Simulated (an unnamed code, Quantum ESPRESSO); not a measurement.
# Evanescent states of LiCl, rock salt type, lattice constant set to 4.87 Å, part 2 of 4

Aim: how fast states decay in the gap of LiCl, rock salt type, lattice constant set to 4.87 Å.

Quantum ESPRESSO 7.5; plane-wave DFT, LDA, GBRV ultrasoft pseudopotentials; cross-check by the unnamed code with PAW datasets.

So far. Step 2 (Self-consistent run): The run needed 8 iterations to bring the estimated error under 1e-09 Ry.

The structure was built from a prototype and need not be the compound's stable phase.

### 3. Complex band structure

Level of this step: complex band structure by pwcond; plane-wave DFT, LDA, GBRV ultrasoft pseudopotentials (Quantum ESPRESSO).

ikind = 0 solves one period of the crystal for all kz, real and complex, at each energy and k across. ewind and epsproj trim the two-dimensional plane-wave basis; nz1 sets the subslabs.

File cbs.in:

```
&inputcond
  outdir = './out'
  prefixl = 'scf'
  band_file = 'cbs'
  ikind = 0
  ewind = 4.0
  epsproj = 1e-05
  nz1 = 7
  energy0 = 7.44
  denergy = -0.24
/
4
  0.00000000 0.00000000 1.00000000
  0.50000000 0.00000000 1.00000000
  0.50000000 0.50000000 1.00000000
  0.25000000 0.00000000 1.00000000
40
```

The run is started by

```sh
> OMP_NUM_THREADS=1 mpirun -n 2 pwcond.x -in cbs.in > cbs.out
```

The program printed:

```text
[banner, memory and clock lines left out]
Program PWCOND v.7.5 starts

          URL

     ./out/scf.save/

     IMPORTANT: XC functional enforced from input :
     Exchange-correlation= PZ
                           (   1   1   0   0   0   0   0)
     Any further DFT definition will be discarded
     Please, verify this is what you really want

     negative rho (up, down):  2.873E-02 0.000E+00
     Reading collected, re-writing distributed wavefunctions

===== INPUT FILE containing the left lead =====

     GEOMETRY:

     lattice parameter (alat)  =       6.5075  a.u.
     the volume                =     389.7207 (a.u.)^3
     the cross section         =      42.3473 (a.u.)^2
     l of the unit cell        =       1.4142 (alat)
     number of atoms/cell      =            4
     number of atomic types    =            2

     crystal axes: (cart. coord. in units of alat)
               a(1) = (  1.0000  0.0000  0.0000 )
               a(2) = (  0.0000  1.0000  0.0000 )
               a(3) = (  0.0000  0.0000  1.4142 )

   Cartesian axes

     site n.     atom                  positions (alat units)
          1        Li     tau(  1)=(  0.0000  0.0000  1.4142  )
          2        Cl     tau(  2)=(  0.5000  0.5000  1.4142  )
          3        Li     tau(  3)=(  0.5000  0.5000  0.7071  )
          4        Cl     tau(  4)=(  0.0000  0.0000  0.7071  )

     nr1s                      =           27
     nr2s                      =           27
     nr3s                      =           40
     nr1sx                     =           27
     nr2sx                     =           27
     nr3sx                     =           40
     nr1                       =           30
     nr2                       =           30
     nr3                       =           45
     nr1x                      =           30
     nr2x                      =           30
     nr3x                      =           45

 _______________________________
  Radii of nonlocal spheres:

     type       ibeta     ang. mom.          radius (alat units)
       Li         1         0                    0.3098
       Li         2         0                    0.3098
       Li         3         0                    0.3098
       Li         4         1                    0.3098
       Li         5         1                    0.3098
       Cl         1         0                    0.2006
       Cl         2         0                    0.2006
       Cl         3         1                    0.2006
       Cl         4         1                    0.2006
       Cl         5         2                    0.2006
       Cl         6         2                    0.2006
----- General information -----

----- Complex band structure calculation -----

     nrx                       =           27
     nry                       =           27
     nz1                       =            7

     energy0               =         7.4E+00
     denergy               =        -2.4E-01
     nenergy               =         40
     ecut2d                =         4.0E+01
     ewind                 =         4.0E+00
     epsproj               =         1.0E-05

     number of k_|| points=    4
                       cryst. coord.
        k(    1) = (   0.0000000   0.0000000), wk =   0.2500000
        k(    2) = (   0.5000000   0.0000000), wk =   0.2500000
        k(    3) = (   0.5000000   0.5000000), wk =   0.2500000
        k(    4) = (   0.2500000   0.0000000), wk =   0.2500000
----- Information about left lead -----

     nocros                   =           27
     noins                    =           27
     norb                     =           81
     norbf                    =           81
     nrz                      =           40

      iorb      type   ibeta   ang. mom.   m       position (alat)
        1        1       1        0        1   taunew(   1)=(  0.0000  0.0000  0.0000)
        2        1       2        0        1   taunew(   2)=(  0.0000  0.0000  0.0000)
        3        1       3        0        1   taunew(   3)=(  0.0000  0.0000  0.0000)
        4        1       4        1        1   taunew(   4)=(  0.0000  0.0000  0.0000)
        5        1       4        1        2   taunew(   5)=(  0.0000  0.0000  0.0000)
        6        1       4        1        3   taunew(   6)=(  0.0000  0.0000  0.0000)
        7        1       5        1        1   taunew(   7)=(  0.0000  0.0000  0.0000)
        8        1       5        1        2   taunew(   8)=(  0.0000  0.0000  0.0000)
        9        1       5        1        3   taunew(   9)=(  0.0000  0.0000  0.0000)
       10        2       1        0        1   taunew(  10)=(  0.5000  0.5000  0.0000)
       11        2       2        0        1   taunew(  11)=(  0.5000  0.5000  0.0000)
       12        2       3        1        1   taunew(  12)=(  0.5000  0.5000  0.0000)
       13        2       3        1        2   taunew(  13)=(  0.5000  0.5000  0.0000)
       14        2       3        1        3   taunew(  14)=(  0.5000  0.5000  0.0000)
       15        2       4        1        1   taunew(  15)=(  0.5000  0.5000  0.0000)
       16        2       4        1        2   taunew(  16)=(  0.5000  0.5000  0.0000)
       17        2       4        1        3   taunew(  17)=(  0.5000  0.5000  0.0000)
       18        2       5        2        1   taunew(  18)=(  0.5000  0.5000  0.0000)
       19        2       5        2        2   taunew(  19)=(  0.5000  0.5000  0.0000)
       20        2       5        2        3   taunew(  20)=(  0.5000  0.5000  0.0000)
       21        2       5        2        4   taunew(  21)=(  0.5000  0.5000  0.0000)
       22        2       5        2        5   taunew(  22)=(  0.5000  0.5000  0.0000)
       23        2       6        2        1   taunew(  23)=(  0.5000  0.5000  0.0000)
       24        2       6        2        2   taunew(  24)=(  0.5000  0.5000  0.0000)
       25        2       6        2        3   taunew(  25)=(  0.5000  0.5000  0.0000)
       26        2       6        2        4   taunew(  26)=(  0.5000  0.5000  0.0000)
       27        2       6        2        5   taunew(  27)=(  0.5000  0.5000  0.0000)
       28        1       1        0        1   taunew(  28)=(  0.5000  0.5000  0.7071)
       29        1       2        0        1   taunew(  29)=(  0.5000  0.5000  0.7071)
       30        1       3        0        1   taunew(  30)=(  0.5000  0.5000  0.7071)
       31        1       4        1        1   taunew(  31)=(  0.5000  0.5000  0.7071)
       32        1       4        1        2   taunew(  32)=(  0.5000  0.5000  0.7071)
       33        1       4        1        3   taunew(  33)=(  0.5000  0.5000  0.7071)
       34        1       5        1        1   taunew(  34)=(  0.5000  0.5000  0.7071)
       35        1       5        1        2   taunew(  35)=(  0.5000  0.5000  0.7071)
       36        1       5        1        3   taunew(  36)=(  0.5000  0.5000  0.7071)
       37        2       1        0        1   taunew(  37)=(  0.0000  0.0000  0.7071)
       38        2       2        0        1   taunew(  38)=(  0.0000  0.0000  0.7071)
       39        2       3        1        1   taunew(  39)=(  0.0000  0.0000  0.7071)
       40        2       3        1        2   taunew(  40)=(  0.0000  0.0000  0.7071)
       41        2       3        1        3   taunew(  41)=(  0.0000  0.0000  0.7071)
       42        2       4        1        1   taunew(  42)=(  0.0000  0.0000  0.7071)
       43        2       4        1        2   taunew(  43)=(  0.0000  0.0000  0.7071)
       44        2       4        1        3   taunew(  44)=(  0.0000  0.0000  0.7071)
       45        2       5        2        1   taunew(  45)=(  0.0000  0.0000  0.7071)
       46        2       5        2        2   taunew(  46)=(  0.0000  0.0000  0.7071)
       47        2       5        2        3   taunew(  47)=(  0.0000  0.0000  0.7071)
       48        2       5        2        4   taunew(  48)=(  0.0000  0.0000  0.7071)
       49        2       5        2        5   taunew(  49)=(  0.0000  0.0000  0.7071)
       50        2       6        2        1   taunew(  50)=(  0.0000  0.0000  0.7071)
       51        2       6        2        2   taunew(  51)=(  0.0000  0.0000  0.7071)
       52        2       6        2        3   taunew(  52)=(  0.0000  0.0000  0.7071)
       53        2       6        2        4   taunew(  53)=(  0.0000  0.0000  0.7071)
       54        2       6        2        5   taunew(  54)=(  0.0000  0.0000  0.7071)
       55        1       1        0        1   taunew(  55)=(  0.0000  0.0000  1.4142)
       56        1       2        0        1   taunew(  56)=(  0.0000  0.0000  1.4142)
       57        1       3        0        1   taunew(  57)=(  0.0000  0.0000  1.4142)
       58        1       4        1        1   taunew(  58)=(  0.0000  0.0000  1.4142)
       59        1       4        1        2   taunew(  59)=(  0.0000  0.0000  1.4142)
       60        1       4        1        3   taunew(  60)=(  0.0000  0.0000  1.4142)
       61        1       5        1        1   taunew(  61)=(  0.0000  0.0000  1.4142)
       62        1       5        1        2   taunew(  62)=(  0.0000  0.0000  1.4142)
       63        1       5        1        3   taunew(  63)=(  0.0000  0.0000  1.4142)
       64        2       1        0        1   taunew(  64)=(  0.5000  0.5000  1.4142)
       65        2       2        0        1   taunew(  65)=(  0.5000  0.5000  1.4142)
       66        2       3        1        1   taunew(  66)=(  0.5000  0.5000  1.4142)
       67        2       3        1        2   taunew(  67)=(  0.5000  0.5000  1.4142)
       68        2       3        1        3   taunew(  68)=(  0.5000  0.5000  1.4142)
       69        2       4        1        1   taunew(  69)=(  0.5000  0.5000  1.4142)
       70        2       4        1        2   taunew(  70)=(  0.5000  0.5000  1.4142)
       71        2       4        1        3   taunew(  71)=(  0.5000  0.5000  1.4142)
       72        2       5        2        1   taunew(  72)=(  0.5000  0.5000  1.4142)
       73        2       5        2        2   taunew(  73)=(  0.5000  0.5000  1.4142)
       74        2       5        2        3   taunew(  74)=(  0.5000  0.5000  1.4142)
       75        2       5        2        4   taunew(  75)=(  0.5000  0.5000  1.4142)
       76        2       5        2        5   taunew(  76)=(  0.5000  0.5000  1.4142)
       77        2       6        2        1   taunew(  77)=(  0.5000  0.5000  1.4142)
       78        2       6        2        2   taunew(  78)=(  0.5000  0.5000  1.4142)
       79        2       6        2        3   taunew(  79)=(  0.5000  0.5000  1.4142)
       80        2       6        2        4   taunew(  80)=(  0.5000  0.5000  1.4142)
       81        2       6        2        5   taunew(  81)=(  0.5000  0.5000  1.4142)
 ngper, shell number =          137          22
 ngper, n2d =          137          87
---  E-Ef =    7.4400000  k =    0.0000000   0.0000000
---  ie =          1  ik =          1
 Nchannels of the left tip =            1
 Right moving states:
   k1(2pi/a)   k2(2pi/a)   E-Ef (eV)
   0.1886676   0.0000000   7.4400000
 Left moving states:
   k1(2pi/a)   k2(2pi/a)   E-Ef (eV)
  -0.1886676   0.0000000   7.4400000

---  E-Ef =    7.2000000  k =    0.0000000   0.0000000
---  ie =          2  ik =          1
 Nchannels of the left tip =            1
 Right moving states:
   k1(2pi/a)   k2(2pi/a)   E-Ef (eV)
   0.1277202   0.0000000   7.2000000
 Left moving states:
   k1(2pi/a)   k2(2pi/a)   E-Ef (eV)
  -0.1277202   0.0000000   7.2000000
[... further energies and points left out ...]
---  E-Ef =   -1.6800000  k =    0.2500000   0.0000000
---  ie =         39  ik =          4
 Nchannels of the left tip =            2
 Right moving states:
   k1(2pi/a)   k2(2pi/a)   E-Ef (eV)
  -0.1583264  -0.0000000  -1.6800000
   0.2642645   0.0000000  -1.6800000
 Left moving states:
   k1(2pi/a)   k2(2pi/a)   E-Ef (eV)
   0.1583264  -0.0000000  -1.6800000
  -0.2642645   0.0000000  -1.6800000

---  E-Ef =   -1.9200000  k =    0.2500000   0.0000000
---  ie =         40  ik =          4
 Nchannels of the left tip =            2
 Right moving states:
   k1(2pi/a)   k2(2pi/a)   E-Ef (eV)
   0.2043783   0.0000000  -1.9200000
  -0.2252622  -0.0000000  -1.9200000
 Left moving states:
   k1(2pi/a)   k2(2pi/a)   E-Ef (eV)
  -0.2043783   0.0000000  -1.9200000
   0.2252622  -0.0000000  -1.9200000

Note: The following floating-point exceptions are signalling: IEEE_UNDERFLOW_FLAG IEEE_DENORMAL
Note: The following floating-point exceptions are signalling: IEEE_UNDERFLOW_FLAG IEEE_DENORMAL
```

Numbers from this step:

```
peak of the smallest κ at the zone centre : 0.524 Å⁻¹
energy of the peak at the zone centre     : 3.12 eV
peak of the smallest κ at (1/2, 0)        : 0.415 Å⁻¹
peak of the smallest κ at (1/4, 0)        : 0.483 Å⁻¹
```

K across = (0, 0) in the cell's reciprocal vectors; values within 0.0025 1/Å of each other count once, columns are sorted by size at each energy, a dash where no further value was kept. The Im kz of the slowest decaying states by energy, zero at the highest filled level of the SCF mesh:

```
energy (eV)  decay 1 (Å⁻¹)  decay 2 (Å⁻¹)  decay 3 (Å⁻¹)
      -1.92          0.477           1.51           1.62
      -1.68          0.329           1.49           1.60
      -1.20           1.46           1.56           1.93
      -0.96           1.44           1.54           1.91
      -0.72           1.43           1.52           1.89
      -0.24           1.39           1.48           1.85
       0.00          0.041          0.054           1.37
       0.24          0.201          0.295           1.35
       0.72           0.33          0.473           1.32
       0.96          0.374          0.529            1.3
       1.20          0.408          0.575           1.28
       1.68          0.461          0.644           1.25
       1.92           0.48          0.671           1.23
       2.16          0.496          0.694           1.21
       2.64          0.516          0.732           1.18
       2.88          0.521          0.747           1.16
       3.36          0.524          0.772           1.10
       3.60           0.52          0.782           1.07
       3.84          0.515           0.79           1.04
       4.32          0.496          0.804          0.971
       4.56          0.482          0.809          0.937
       4.80          0.466          0.813            0.9
       5.28          0.426           0.82          0.823
       5.52            0.4          0.781          0.822
       5.76          0.371          0.736          0.823
       6.24          0.297          0.638          0.825
       6.48          0.248          0.582          0.825
       6.72          0.182           0.52          0.825
       7.20          0.364          0.601          0.826
       7.44          0.251          0.457          0.828
```

K across = (0, 0) in the cell's reciprocal vectors. The Re kz of states that move upwards by energy, zero at the highest filled level of the SCF mesh:

```
energy (eV)  channel 1 (Å⁻¹)  channel 2 (Å⁻¹)  channel 3 (Å⁻¹)
      -1.92            0.642                -                -
      -1.44           -0.540            0.141            0.141
      -0.96           -0.426            0.557            0.557
      -0.48           -0.460           -0.460           -0.290
      -0.24           -0.309           -0.309           -0.199
       0.00                -                -                -
       0.24                -                -                -
       0.72                -                -                -
       1.20                -                -                -
       1.68                -                -                -
       2.16                -                -                -
       2.64                -                -                -
       2.88                -                -                -
       3.36                -                -                -
       3.84                -                -                -
       4.32                -                -                -
       4.80                -                -                -
       5.28                -                -                -
       5.76                -                -                -
       6.00                -                -                -
       6.48                -                -                -
       6.96                -                -                -
       7.44            0.243                -                -
```

K across = (1/2, 0) in the cell's reciprocal vectors; values within 0.0025 1/Å of each other count once, columns are sorted by size at each energy, a dash where no further value was kept. Table of Im kz of the slowest decaying states by energy, zero at the highest filled level of the SCF mesh:

```
energy (eV)  decay 1 (Å⁻¹)  decay 2 (Å⁻¹)  decay 3 (Å⁻¹)
      -1.92           1.14           1.43           2.35
      -1.68           1.09           1.42           2.34
      -1.20          0.967           1.40           2.31
      -0.96          0.881           1.39           2.29
      -0.72          0.759           1.37           2.28
      -0.24          0.112          0.501           1.35
       0.00          0.199          0.709           1.33
       0.24          0.251          0.795           1.32
       0.72           0.32           0.88           1.29
       0.96          0.343          0.902           1.28
       1.20          0.362          0.918           1.26
       1.68           0.39          0.934           1.23
       1.92          0.399          0.937           1.22
       2.16          0.406          0.938           1.20
       2.64          0.414          0.933           1.17
       2.88          0.415          0.927           1.15
       3.36          0.412          0.912           1.11
       3.60          0.408          0.903           1.10
       3.84          0.402          0.892           1.08
       4.32          0.383          0.867           1.04
       4.56          0.371          0.853           1.02
       4.80          0.357          0.838          0.994
       5.28          0.318          0.804          0.948
       5.52          0.293          0.785          0.924
       5.76          0.262          0.765          0.899
       6.24           0.17          0.721          0.845
       6.48          0.074          0.697          0.816
       6.72           0.67          0.785           1.78
       7.20          0.612          0.717           1.74
       7.44          0.579          0.679           1.72
```

K across = (1/2, 1/2) in the cell's reciprocal vectors; values within 0.0025 1/Å of each other count once, columns are sorted by size at each energy, a dash where no further value was kept. Im kz of the slowest decaying states against energy, zero at the highest filled level of the SCF mesh:

```
energy (eV)  decay 1 (Å⁻¹)  decay 2 (Å⁻¹)  decay 3 (Å⁻¹)
      -1.92           0.63           2.05           2.19
      -1.68          0.489           2.03           2.17
      -1.20          0.225          0.475           1.99
      -0.96          0.299          0.622           1.96
      -0.72           0.35          0.707           1.94
      -0.24          0.422          0.815           1.89
       0.00          0.448          0.855           1.86
       0.24          0.469           0.89           1.83
       0.72          0.501          0.953           1.77
       0.96          0.513          0.982           1.73
       1.20          0.523           1.01           1.70
       1.68          0.535           1.07           1.61
       1.92          0.539           1.11           1.56
       2.16          0.541           1.15           1.50
       2.64          0.541           1.25           1.37
       2.88          0.539           1.29           1.31
       3.36          0.531           1.15           1.41
       3.60          0.525           1.09           1.45
       3.84          0.518           1.03           1.48
       4.32          0.499          0.937           1.52
       4.56          0.488          0.893           1.54
       4.80          0.476           0.85           1.55
       5.28          0.446          0.767           1.57
       5.52          0.428          0.725           1.57
       5.76          0.409          0.683           1.57
       6.24          0.362          0.595           1.55
       6.48          0.334          0.548           1.52
       6.72          0.301          0.498           1.50
       7.20          0.215          0.382           1.45
       7.44           0.15          0.309           1.43
```

(Part 2 of 4 ends here.)

[Logs are printed without paths, hosts, clocks, repeated set-up lines and the standing remarks that a program may print on its own settings, such as how far it seeks lower states.]

[Hosts, paths, dates, database ids (printed as entryN), source tags and the programs' standing remarks are cut or masked in the printed files.]

[Maps of the electrostatic potential energy from the unnamed code leave out the sawtooth potential of an applied field or a dipole correction, so their vacuum need not be flat; planar profiles and work functions include it.]
